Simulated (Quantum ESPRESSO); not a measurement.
# The valence band of AlV2C as photoemission sees it, part 2 of 19

What would valence photoemission of AlV2C look like, and what sets its shape?

Quantum ESPRESSO 7.5; DFT, LDA, plane waves, ultrasoft GBRV pseudopotentials, scalar-relativistic (the session's first sound run).

So far. Step 2 (The base run: self-consistent run): The run ends at a pressure of -8.68 GPa, with forces up to 0.62 eV/Å.

**3. The base run: levels for the DOS**

The levels for the density of states are solved on the fixed potential, without another SCF cycle.

Contents of nscf.in:

```
&control
  calculation = 'nscf'
  prefix = 'pes'
  outdir = './tmp'
  pseudo_dir = './pp'
  verbosity = 'high'
/
&system
  ibrav = 0
  nat = 8
  ntyp = 3
  ecutwfc = 40.0
  ecutrho = 200.0
  occupations = 'smearing'
  nbnd = 55
  smearing = 'fd'
  degauss = 0.00367
  nspin = 2
  starting_magnetization(1) = 0.154
/
&electrons
  conv_thr = 4.8e-08
  mixing_beta = 0.3
  electron_maxstep = 120
  diago_full_acc = .true.
/
ATOMIC_SPECIES
V 50.9415 v_lda_v1.4.uspp.F.UPF
Al 26.9815 al_lda_v1.uspp.F.UPF
C 12.0110 c_lda_v1.2.uspp.F.UPF
CELL_PARAMETERS angstrom
 2.887599073 0.000000000 0.000000000
 -1.443799536 2.500734153 0.000000000
 0.000000000 0.000000000 13.104823110
ATOMIC_POSITIONS crystal
V 0.333333333 0.666666667 0.913615780
V 0.666666667 0.333333333 0.086384220
V 0.666666667 0.333333333 0.413615780
V 0.333333333 0.666666667 0.586384220
Al 0.666666667 0.333333333 0.750000000
Al 0.333333333 0.666666667 0.250000000
C 0.000000000 0.000000000 0.500000000
C 0.000000000 0.000000000 0.000000000
K_POINTS automatic
18 18 4 0 0 0
```

Launch:

```
$ OMP_NUM_THREADS=1 mpirun -n 4 pw.x -nk 4 -in nscf.in > nscf.out
```

What it wrote:

```text
[banner, memory and clock lines left out]
Program PWSCF v.7.5 starts

          URL

     Atomic positions and unit cell read from directory:
     ./tmp/pes.save/

     Message from routine setup:
     using ibrav=0 with symmetry is DISCOURAGED, use correct ibrav instead

     G-vector sticks info

     bravais-lattice index     =            0
     lattice parameter (alat)  =       5.4568  a.u.
     unit-cell volume          =     638.6048 (a.u.)^3
     number of atoms/cell      =            8
     number of atomic types    =            3
     number of electrons       =        66.00
     number of Kohn-Sham states=           55
     kinetic-energy cutoff     =      40.0000  Ry
     charge density cutoff     =     200.0000  Ry
     Exchange-correlation= SLA  PZ   NOGX NOGC
                           (   1   1   0   0   0   0   0)

     celldm(1)=   5.456771  celldm(2)=   0.000000  celldm(3)=   0.000000
     celldm(4)=   0.000000  celldm(5)=   0.000000  celldm(6)=   0.000000

     crystal axes: (cart. coord. in units of alat)
               a(1) = (   1.000000   0.000000   0.000000 )
               a(2) = (  -0.500000   0.866025   0.000000 )
               a(3) = (   0.000000   0.000000   4.538311 )

     reciprocal axes: (cart. coord. in units 2 pi/alat)
               b(1) = (  1.000000  0.577350 -0.000000 )
               b(2) = (  0.000000  1.154701  0.000000 )
               b(3) = (  0.000000 -0.000000  0.220346 )

     PseudoPot. # 1 for V  read from file:
     ./pp/v_lda_v1.4.uspp.F.UPF
     Pseudo is Ultrasoft + core correction, Zval = 13.0
     Generated by new atomic code, or converted to UPF format
     Using radial grid of  853 points,  6 beta functions with:
                l(1) =   0
                l(2) =   0
                l(3) =   1
                l(4) =   1
                l(5) =   2
                l(6) =   2
     Q(r) pseudized with  8 coefficients,  rinner =    1.100   1.100   1.100
                                                       1.100   1.100

     PseudoPot. # 2 for Al read from file:
     ./pp/al_lda_v1.uspp.F.UPF
     Pseudo is Ultrasoft + core correction, Zval =  3.0
     Generated by new atomic code, or converted to UPF format
     Using radial grid of  893 points,  3 beta functions with:
                l(1) =   0
                l(2) =   1
                l(3) =   2
     Q(r) pseudized with  8 coefficients,  rinner =    0.900   0.900   0.900
                                                       0.900   0.900

     PseudoPot. # 3 for C  read from file:
     ./pp/c_lda_v1.2.uspp.F.UPF
     Pseudo is Ultrasoft + core correction, Zval =  4.0
     Generated by new atomic code, or converted to UPF format
     Using radial grid of  721 points,  4 beta functions with:
                l(1) =   0
                l(2) =   0
                l(3) =   1
                l(4) =   1
     Q(r) pseudized with  8 coefficients,  rinner =    1.100   1.100   1.100

     atomic species   valence    mass     pseudopotential
     V                13.00    50.94150     V ( 1.00)
     Al                3.00    26.98150     Al( 1.00)
     C                 4.00    12.01100     C ( 1.00)

     Starting magnetic structure
     atomic species   magnetization
     V               0.154
     Al              0.000
     C               0.000

     24 Sym. Ops., with inversion, found (12 have fractional translation)

                                    s                        frac. trans.

      isym =  1     identity

 cryst.   s( 1) = (     1          0          0      )
                  (     0          1          0      )
                  (     0          0          1      )

 cart.    s( 1) = (  1.0000000 -0.0000000  0.0000000 )
                  (  0.0000000  1.0000000  0.0000000 )
                  (  0.0000000  0.0000000  1.0000000 )

      isym =  2     180 deg rotation - cart. axis [0,0,1]

 cryst.   s( 2) = (    -1          0          0      )    f =(  0.0000000 )
                  (     0         -1          0      )       (  0.0000000 )
                  (     0          0          1      )       (  0.5000000 )

 cart.    s( 2) = ( -1.0000000  0.0000000  0.0000000 )    f =(  0.0000000 )
                  (  0.0000000 -1.0000000  0.0000000 )       (  0.0000000 )
                  (  0.0000000  0.0000000  1.0000000 )       (  2.2691556 )

      isym =  3     180 deg rotation - cart. axis [0,1,0]

 cryst.   s( 3) = (    -1          0          0      )    f =(  0.0000000 )
                  (     1          1          0      )       (  0.0000000 )
                  (     0          0         -1      )       (  0.5000000 )

 cart.    s( 3) = ( -1.0000000  0.0000000  0.0000000 )    f =(  0.0000000 )
                  (  0.0000000  1.0000000  0.0000000 )       (  0.0000000 )
                  (  0.0000000  0.0000000 -1.0000000 )       (  2.2691556 )

      isym =  4     180 deg rotation - cart. axis [1,0,0]

 cryst.   s( 4) = (     1          0          0      )
                  (    -1         -1          0      )
                  (     0          0         -1      )

 cart.    s( 4) = (  1.0000000 -0.0000000  0.0000000 )
                  (  0.0000000 -1.0000000  0.0000000 )
                  (  0.0000000  0.0000000 -1.0000000 )

      isym =  5      60 deg rotation - cryst. axis [0,0,1]

 cryst.   s( 5) = (     1          1          0      )    f =(  0.0000000 )
                  (    -1          0          0      )       (  0.0000000 )
                  (     0          0          1      )       (  0.5000000 )

 cart.    s( 5) = (  0.5000000 -0.8660254  0.0000000 )    f =(  0.0000000 )
                  (  0.8660254  0.5000000  0.0000000 )       (  0.0000000 )
                  (  0.0000000  0.0000000  1.0000000 )       (  2.2691556 )

      isym =  6      60 deg rotation - cryst. axis [0,0,-1]

 cryst.   s( 6) = (     0         -1          0      )    f =(  0.0000000 )
                  (     1          1          0      )       ( -0.0000000 )
                  (     0          0          1      )       (  0.5000000 )

 cart.    s( 6) = (  0.5000000  0.8660254  0.0000000 )    f =(  0.0000000 )
                  ( -0.8660254  0.5000000  0.0000000 )       ( -0.0000000 )
                  (  0.0000000  0.0000000  1.0000000 )       (  2.2691556 )

      isym =  7     120 deg rotation - cryst. axis [0,0,1]

 cryst.   s( 7) = (     0          1          0      )
                  (    -1         -1          0      )
                  (     0          0          1      )

 cart.    s( 7) = ( -0.5000000 -0.8660254  0.0000000 )
                  (  0.8660254 -0.5000000  0.0000000 )
                  (  0.0000000  0.0000000  1.0000000 )

      isym =  8     120 deg rotation - cryst. axis [0,0,-1]

[...]
0.0000   0.0000   0.0000   0.0000   0.0000   0.0000   0.0000   0.0000
     0.0000   0.0000   0.0000   0.0000   0.0000   0.0000   0.0000

          k = 0.0000 0.0000 0.0551 (  2774 PWs)   bands (ev):

   -50.0846 -50.0845 -50.0249 -50.0249 -24.4727 -24.4710 -24.1343 -24.1325
   -24.0751 -24.0751 -24.0750 -24.0750 -24.0368 -24.0368 -24.0367 -24.0367
     1.2175   1.2892   4.6965   5.1288   7.2587   7.9694  10.4654  10.4654
    10.4679  10.4679  10.8582  11.4469  12.7022  12.9213  13.3717  13.3717
[...]
19.4297  19.6407  23.6531  24.6189  26.0552  26.0552  26.2099

     occupation numbers
[...]
0.0000   0.0000   0.0000   0.0000   0.0000   0.0000   0.0000

          k = 0.0000 0.0000-0.1102 (  2774 PWs)   bands (ev):

[...]
19.4030  19.4030  24.1210  24.1210  26.1451  26.1451  26.1451

     occupation numbers
[...]
0.0000   0.0000   0.0000   0.0000   0.0000   0.0000   0.0000

          k = 0.0000 0.0642 0.0000 (  2781 PWs)   bands (ev):

[...]
19.4456  19.9167  23.6156  24.7323  24.8950  25.1191  25.1821

     occupation numbers
[...]
0.0000   0.0000   0.0000   0.0000   0.0000   0.0000   0.0000

          k = 0.0000 0.0642 0.0551 (  2779 PWs)   bands (ev):

[...]
19.4341  19.7702  23.8086  24.7142  24.7968  25.0000  25.2195

     occupation numbers
[...]
0.0000   0.0000   0.0000   0.0000   0.0000   0.0000   0.0000

          k = 0.0000 0.0642-0.1102 (  2772 PWs)   bands (ev):

[...]
19.4544  19.4544  24.2678  24.2678  24.8739  24.8739  25.3100

     occupation numbers
[...]
0.0000   0.0000   0.0000   0.0000   0.0000   0.0000   0.0000

          k = 0.0000 0.1283 0.0000 (  2775 PWs)   bands (ev):

[...]
19.4490  20.3046  23.0163  23.2892  24.0380  24.3188  24.6375

     occupation numbers
[...]
0.0000   0.0000   0.0000   0.0000   0.0000   0.0000   0.0000

          k = 0.0000 0.1283 0.0551 (  2772 PWs)   bands (ev):

[...]
19.4479  20.1525  23.0522  23.2443  24.2368  24.3634  24.5885

     occupation numbers
[...]
0.0000   0.0000   0.0000   0.0000   0.0000   0.0000   0.0000

          k = 0.0000 0.1283-0.1102 (  2768 PWs)   bands (ev):

[...]
occupation numbers
[...]
k = 0.0000 0.1925 0.0000 (  2763 PWs)   bands (ev):

[...]
occupation numbers
[...]
k = 0.0000 0.1925 0.0551 (  2752 PWs)   bands (ev):

[...]
occupation numbers
[...]
k = 0.0000 0.1925-0.1102 (  2754 PWs)   bands (ev):

[...]
occupation numbers
[...]
k = 0.0000 0.2566 0.0000 (  2745 PWs)   bands (ev):

[...]
occupation numbers
[...]
k = 0.0000 0.2566 0.0551 (  2745 PWs)   bands (ev):

[...]
occupation numbers
[...]
k = 0.0000 0.2566-0.1102 (  2738 PWs)   bands (ev):

[...]
occupation numbers
[...]
k = 0.0000 0.3208 0.0000 (  2734 PWs)   bands (ev):

[...]
occupation numbers
[...]
k = 0.0000 0.3208 0.0551 (  2731 PWs)   bands (ev):

[...]
k = 0.0000 0.3208-0.1102 (  2734 PWs)   bands (ev):

[...]
k = 0.0000 0.3849 0.0000 (  2720 PWs)   bands (ev):

[...]
k = 0.0000 0.3849 0.0551 (  2727 PWs)   bands (ev):

[...]
k = 0.0000 0.3849-0.1102 (  2746 PWs)   bands (ev):

[...]
k = 0.0000 0.4491 0.0000 (  2716 PWs)   bands (ev):

[...]
k = 0.0000 0.4491 0.0551 (  2721 PWs)   bands (ev):

[...]
k = 0.0000 0.4491-0.1102 (  2722 PWs)   bands (ev):

[...]
k = 0.0000 0.5132-0.1102 (  2700 PWs)   bands (ev):

[...]
k = 0.0000-0.5774 0.0000 (  2676 PWs)   bands (ev):

[...]
k = 0.0000-0.5774 0.0551 (  2674 PWs)   bands (ev):

[...]
k = 0.0000-0.5774-0.1102 (  2684 PWs)   bands (ev):

[...]
k = 0.0556 0.0962-0.1102 (  2764 PWs)   bands (ev):

[...]
k = 0.0556 0.1604-0.1102 (  2764 PWs)   bands (ev):

[...]
k = 0.0556 0.2245-0.1102 (  2740 PWs)   bands (ev):

[...]
k = 0.0556 0.2887-0.1102 (  2742 PWs)   bands (ev):

[...]
k = 0.0556 0.3528-0.1102 (  2742 PWs)   bands (ev):

[...]
k = 0.0556 0.4170-0.1102 (  2724 PWs)   bands (ev):

[...]
k = 0.0556 0.4811-0.1102 (  2704 PWs)   bands (ev):

[...]
[... cut ...]
[...]
k = 0.0000 0.4491-0.1102 (  2722 PWs)   bands (ev):

[...]
k = 0.0000 0.5132-0.1102 (  2700 PWs)   bands (ev):

[...]
k = 0.0000-0.5774 0.0000 (  2676 PWs)   bands (ev):

[...]
k = 0.0000-0.5774 0.0551 (  2674 PWs)   bands (ev):

[...]
k = 0.0000-0.5774-0.1102 (  2684 PWs)   bands (ev):

[...]
k = 0.0556 0.0962 0.0000 (  2775 PWs)   bands (ev):

[...]
k = 0.0556 0.0962 0.0551 (  2777 PWs)   bands (ev):

[...]
k = 0.0556 0.0962-0.1102 (  2764 PWs)   bands (ev):

[...]
occupation numbers
[...]
k = 0.0556 0.1604 0.0000 (  2761 PWs)   bands (ev):

[...]
occupation numbers
[...]
k = 0.0556 0.1604 0.0551 (  2761 PWs)   bands (ev):

[...]
occupation numbers
[...]
k = 0.0556 0.1604-0.1102 (  2764 PWs)   bands (ev):

[...]
occupation numbers
[...]
k = 0.0556 0.2245 0.0000 (  2749 PWs)   bands (ev):

[...]
19.6917  20.6063  20.8434  21.5184  22.5141  22.9199  24.8165

     occupation numbers
[...]
0.0000   0.0000   0.0000   0.0000   0.0000   0.0000   0.0000

          k = 0.0556 0.2245 0.0551 (  2744 PWs)   bands (ev):

[...]
20.0100  20.5939  20.8628  21.3700  22.5658  22.8492  24.9891

     occupation numbers
[...]
0.0000   0.0000   0.0000   0.0000   0.0000   0.0000   0.0000

          k = 0.0556 0.2245-0.1102 (  2740 PWs)   bands (ev):

[...]
20.4003  20.4003  21.0623  21.0623  22.6990  22.6990  25.3744

     occupation numbers
[...]
0.0000   0.0000   0.0000   0.0000   0.0000   0.0000   0.0000

          k = 0.0556 0.2887 0.0000 (  2737 PWs)   bands (ev):

[...]
15.2918  15.8440  17.0958  17.8262  18.0988  18.8118  18.9733  18.9769
    19.3719  19.4484  20.7361  21.8536  22.0823  22.6306  24.0687

     occupation numbers
     1.0000   1.0000   1.0000   1.0000   1.0000   1.0000   1.0000   1.0000
     1.0000   1.0000   1.0000   1.0000   1.0000   1.0000   1.0000   1.0000
     1.0000   1.0000   1.0000   1.0000   1.0000   1.0000   1.0000   1.0000
     1.0000   1.0000   1.0000   1.0000   1.0000   1.0000   1.0000   1.0000
     0.3875   0.0351   0.0022   0.0000   0.0000   0.0000   0.0000   0.0000
     0.0000   0.0000   0.0000   0.0000   0.0000   0.0000   0.0000   0.0000
     0.0000   0.0000   0.0000   0.0000   0.0000   0.0000   0.0000

          k = 0.0556 0.2887 0.0551 (  2737 PWs)   bands (ev):

   -50.0487 -50.0487 -50.0047 -50.0047 -24.4292 -24.4282 -24.2919 -24.2914
   -24.2025 -24.2021 -24.1354 -24.1
```

The job ended after 86 s (4 MPI ranks of Arm Neoverse V2, shared host).

This step gave:

```
Fermi energy : 13.64 eV
```

(Continued in part 3 of 19.)

[Logs are printed without paths, hosts, clocks, repeated set-up lines and the standing remarks that a program may print on its own settings, such as how far it seeks lower states.]

[Hosts, paths, dates, database ids (printed as entryN), source tags and the programs' standing remarks are cut or masked in the printed files.]

[Maps of the electrostatic potential energy from the unnamed code leave out the sawtooth potential of an applied field or a dipole correction, so their vacuum need not be flat; work functions include it.]

[Peak lists hold at most the 14 tallest peaks of each spectrum; further lines can be left out.]
